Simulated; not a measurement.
# What other settings do to the phonons of RbH (model cell, started as NiAs type)

Aim: a phonon run on RbH (model cell, started as NiAs type) at the usual settings, then tests of other inputs against it.

Calculated with an electronic-structure code; DFT PBEsol, scalar-relativistic, plane waves, PAW.

Report form: the programs' logs are mostly left out.

The structure was built from a prototype and need not be the compound's stable phase.

### 1. Set-up

Symmetry: P6_3/mmc, No. 194, hexagonal system. The conventional cell has a = 4.072 Å, b = 4.072 Å, c = 7.236 Å, α = 90.00°, β = 90.00°, γ = 120.00°. Nearest to Rb lie 6 H at 2.97 Å. Nearest to H lie 6 Rb at 2.97 Å. Farther neighbours are not listed.

### 2. Linear response at the zone centre

The cell comes from relaxations at this level that are not shown. The zone centre comes first: it holds the modes that light can see, as far as symmetry allows. The response to a homogeneous field gives the Born charges and the dielectric tensor, and its change with displacement the Raman tensors.

Contents of input.yaml:

```yaml
crystal:
  lattice:
    - [4.071905988, 0.0, 0.0]
    - [-2.035952994, 3.5263740275, 0.0]
    - [0.0, 0.0, 7.2361707395]
  atoms:
    - { symbol: Rb, position: [0.0, 0.0, 0.0] }
    - { symbol: Rb, position: [0.0, 0.0, 0.5] }
    - { symbol: H, position: [0.3333333333, 0.6666666667, 0.25] }
    - { symbol: H, position: [0.6666666667, 0.3333333333, 0.75] }
kpoints:
  mp_grid: { grid: [6, 6, 4] }
hamiltonian:
  xc: pbesol
scf:
  occupations: { method: fixed }
output:
  eigenvalues: true
phonons:
  method: dfpt
  dielectric: true
  rigid_motions: translations
  raman: true
```

Launch:

```bash
$ dft run input.yaml --threads 4 --pin off --max-ram 7168MiB --backend cpu --events-out ev --progress --plain --runs-dir out
```

It took 41 s on 4 threads of AMD EPYC 9R45, shared host; peak memory 1.1 GiB; 2.6 min of CPU time.

This step gave:

```yaml
gap_on_the_k_mesh: 2.734 eV
volume_per_atom: 25.98 Å³
sum_rule_residual_before_enforcement: 2.60e-4 eV/Å²
miss_of_the_charge_sum_rule: 6.37e-4 e
estimated_error_of_the_dielectric_tensor: 0.006276
estimated_error_of_the_born_charges: 0.009823 e
point_group: 6/mmm
highest_optical_mode_at_the_zone_centre_no_lo_to_term: 737.9 cm⁻¹
lowest_optical_zone_centre_mode: 36.14 cm⁻¹
mean_high_frequency_dielectric_constant: 2.960
largest_born_charge_third_of_the_trace: 1.031 e
mean_static_dielectric_constant: 8.555
top_of_the_zone_centre_spectrum_with_the_field: 740.8 cm⁻¹
```

Without the LO-TO term. Patterns of degenerate modes are one choice out of their space. Modes at Γ, with each element's share of the kinetic energy:

```csv
mode,frequency (cm⁻¹),symmetry,Rb %,H %
1,0.0,acoustic,99,1
2,0.0,acoustic,99,1
3,0.0,acoustic,99,1
4,36.1,E2u,100,0
5,36.1,E2u,100,0
6,107.0,B2u,100,0
7,412.8,E1u,1,99
8,412.8,E1u,1,99
9,451.7,A2u,1,99
10,472.9,E2g,0,100
11,472.9,E2g,0,100
12,737.9,B1g,0,100
```

Displacements in mode 4 (36.1 cm⁻¹), the largest set to 1:
```
Rb1  0.06 -1.00  0.00
Rb2 -0.06  1.00  0.00
H3   0.00  0.00  0.00
H4   0.00  0.00  0.00
```

Displacements in mode 6 (107.0 cm⁻¹), the largest set to 1:
```
Rb1  0.00  0.00  1.00
Rb2  0.00  0.00 -1.00
H3   0.00  0.00  0.00
H4   0.00  0.00  0.00
```

Before it was imposed, the acoustic sum rule was missed by 2.6e-4 eV/Å² and the charge sum rule by 6.4e-4 e. Small misses are needed for a sound result but don't prove that mesh and cutoff are converged. The lowest optical mode is real, 36.1 cm⁻¹.

### 3. Response at finite wavevector

The mesh has a single point along some directions, so zone-edge points there are not solved. Linear response on a 2×2×1 q mesh gives force constants as far as a supercell of that size would, and the tensors from the zone-centre run are typed in so that the long-range dipole term is interpolated apart.

input.yaml, the sections that differ from step 2:

```yaml
phonons:
  method: dfpt
  qmesh: [2, 2, 1]
  temperatures: { t_max: 1000, t_step: 50 }
  qpath:
    path:
      - [[0.0, 0.0, 0.0], [0.5, 0.0, 0.0], [0.33333333, 0.33333333, 0.0], [0.0, 0.0, 0.0], [0.0, 0.0, 0.5], [0.5, 0.0, 0.5], [0.33333333, 0.33333333, 0.5], [0.0, 0.0, 0.5]]
      - [[0.5, 0.0, 0.5], [0.5, 0.0, 0.0]]
      - [[0.33333333, 0.33333333, 0.5], [0.33333333, 0.33333333, 0.0]]
    npoints: 10
  non_analytic_term:
    high_frequency_dielectric_tensor: [[2.9489, 0.0, 0.0], [0.0, 2.9489, 0.0], [0.0, 0.0, 2.9831]]
    born_effective_charges:
      - { species: Rb, tensor: [[1.0258, 0.0, 0.0], [0.0, 1.0258, 0.0], [0.0, 0.0, 1.04]] }
      - { species: Rb, tensor: [[1.0258, 0.0, 0.0], [0.0, 1.0258, 0.0], [0.0, 0.0, 1.04]] }
      - { species: H, tensor: [[-1.0258, 0.0, 0.0], [0.0, -1.0258, 0.0], [0.0, 0.0, -1.04]] }
      - { species: H, tensor: [[-1.0258, 0.0, 0.0], [0.0, -1.0258, 0.0], [0.0, 0.0, -1.04]] }
    source: "zone-centre run at this cell"
# crystal, kpoints, hamiltonian, scf, output: as in step 2
```

It took 6 s on 4 threads; peak memory 0.66 GiB; 22 s of CPU time.

This step gave:

```
sum-rule residual before enforcement                          : 4.67e-5 eV/Å²
lowest mode on the q mesh (acoustic modes at Γ apart)         : 36.14 cm⁻¹
highest frequency at a solved wavevector (no LO-TO term at Γ) : 737.9 cm⁻¹
```

Frequencies (cm⁻¹) solved at each irreducible wavevector; negative means imaginary. Frequencies by wavevector, by row:

```csv
q in reciprocal lattice units,star,mode 1,mode 2,mode 3,mode 4,mode 10,mode 11,mode 12
0 0 0,1,0,0,0,36.1,472.9,472.9,737.9
0 -0.5 0,3,40.1,44.2,46.8,76.4,539.7,565.3,700.2
```

Symmetry leaves 2 wavevectors to solve. The lowest mode among them, the acoustic zeros apart, lies at Γ and is real, 36.1 cm⁻¹.

### 4. Test: Raman by displacements

The change under test: Raman by displacements. Against the base run the input also has its own field response in place of the typed tensors and a cap on SCF iterations.

input.yaml, the sections that differ from step 3:

```yaml
scf:
  occupations: { method: fixed }
  max_iter: 80
phonons:
  method: fd
  dielectric: true
  rigid_motions: translations
  supercell: [1, 1, 1]
  raman: true
# crystal, kpoints, hamiltonian, output: as in step 3
```

It took 0.02 s on 4 threads; peak memory 0.039 GiB.

The program refused the input before any cycle.

The program's message: “Error: invalid value for `phonons.raman`: set with method: fd — Raman tensors are formed of the response to a field inside a basis, which finite displacements do not solve; remove raman or use method: …”

The fault put into the input: Raman tensors asked of finite displacements.

### 5. Test: listed wavevectors

The change under test: listed wavevectors. Wavevectors can be solved one by one, with no interpolation. Against the base run the input also has no typed dielectric and Born tensors.

input.yaml, as its differences from that of step 4:

```diff
@@ -16,3 +16,2 @@
   occupations: { method: fixed }
-  max_iter: 80
 output:
@@ -20,6 +19,3 @@
 phonons:
-  method: fd
-  dielectric: true
-  rigid_motions: translations
-  supercell: [1, 1, 1]
-  raman: true
+  method: dfpt
+  qpoints: [[0.5, 0, 0], [0.5, 0.5, 0], [0.25, 0, 0]]
```

Run time: 22 s. Hardware: 4 threads; peak memory 0.89 GiB; 83 s of CPU time.

This step gave:

- sum-rule residual before enforcement: 3.26e-5 eV/Å²

Frequencies (cm⁻¹) solved at each listed wavevector; negative means imaginary. Points related by symmetry give equal rows. Frequencies by wavevector, by row:

```csv
q in reciprocal lattice units,mode 1,mode 2,mode 3,mode 4,mode 10,mode 11,mode 12
0.5 0 0,40.1,44.2,46.8,76.4,539.7,565.3,700.1
0.5 0.5 0,40.1,44.2,46.8,76.4,539.7,565.3,700.1
0.25 0 0,30.5,32.8,41.9,62.1,523.7,649.8,708.4
```

Solved one by one, the lowest modes are 40.1 cm⁻¹ at q = (0.5, 0, 0), 40.1 cm⁻¹ at q = (0.5, 0.5, 0) and 30.5 cm⁻¹ at q = (0.25, 0, 0).

### 6. Test: spin polarisation on

The change under test: spin polarisation on. A non-magnetic cell should fall back to the same result. Against the base run the input also has no typed dielectric and Born tensors, no q mesh and Gaussian smearing of 0.05 eV.

input.yaml, as its differences from that of step 5:

```diff
@@ -6,3 +6,3 @@
   atoms:
-    - { symbol: Rb, position: [0.0, 0.0, 0.0] }
+    - { symbol: Rb, position: [0.0, 0.0, 0.0], spin: 1.0 }
     - { symbol: Rb, position: [0.0, 0.0, 0.5] }
@@ -15,7 +15,9 @@
 scf:
-  occupations: { method: fixed }
+  occupations: { method: gaussian, width: 0.05 }
 output:
   eigenvalues: true
+  populations: true
+magnetization:
+  spin_polarized: true
 phonons:
   method: dfpt
-  qpoints: [[0.5, 0, 0], [0.5, 0.5, 0], [0.25, 0, 0]]
```

It took 8.4 s on 4 threads; peak memory 0.7 GiB.

This step gave:

```yaml
gap_by_spin: 2.734, 2.734 eV
sum_rule_residual_before_enforcement: 1.96e-4 eV/Å²
```

Without the LO-TO term. Patterns of degenerate modes are one choice out of their space. The modes at Γ (shares of kinetic energy by element, %):

(Unchanged from step 2.)

With spin polarisation on the modes at Γ move by less than 0.1 cm⁻¹.

### 7. Summary of results

| Item | Value |
| --- | --- |
| highest optical mode at the zone centre (no LO-TO term), base | 738 cm⁻¹ |
| lowest optical zone-centre mode, base | 36.1 cm⁻¹ |
| highest optical mode at the zone centre (no LO-TO term), spin polarisation on | 738 cm⁻¹ |
| lowest optical zone-centre mode, spin polarisation on | 36.1 cm⁻¹ |

**Reading.** With Raman by displacements the run was refused at the start: Raman tensors asked of finite displacements. Solved one by one, the lowest modes are 40.1 cm⁻¹ at q = (0.5, 0, 0), 40.1 cm⁻¹ at q = (0.5, 0.5, 0) and 30.5 cm⁻¹ at q = (0.25, 0, 0). With spin polarisation on the modes at Γ move by less than 0.1 cm⁻¹. The q mesh is too sparse to interpolate, so only the solved wavevectors are given. The program warns that the interpolation holds no quadrupole term, so branches close to Γ can be off in this crystal. The starting cell was built on a prototype and not taken from a measurement, so the phase need not exist. These are harmonic frequencies at zero temperature: anharmonic shifts, linewidths and thermal expansion are left out.

[Logs are printed without paths, hosts, clocks, repeated set-up lines and the standing remarks that a program may print on its own settings, such as how far it seeks lower states.]

[Hosts, paths, dates, database ids (printed as entryN), source tags and the programs' standing remarks are cut or masked in the printed files.]
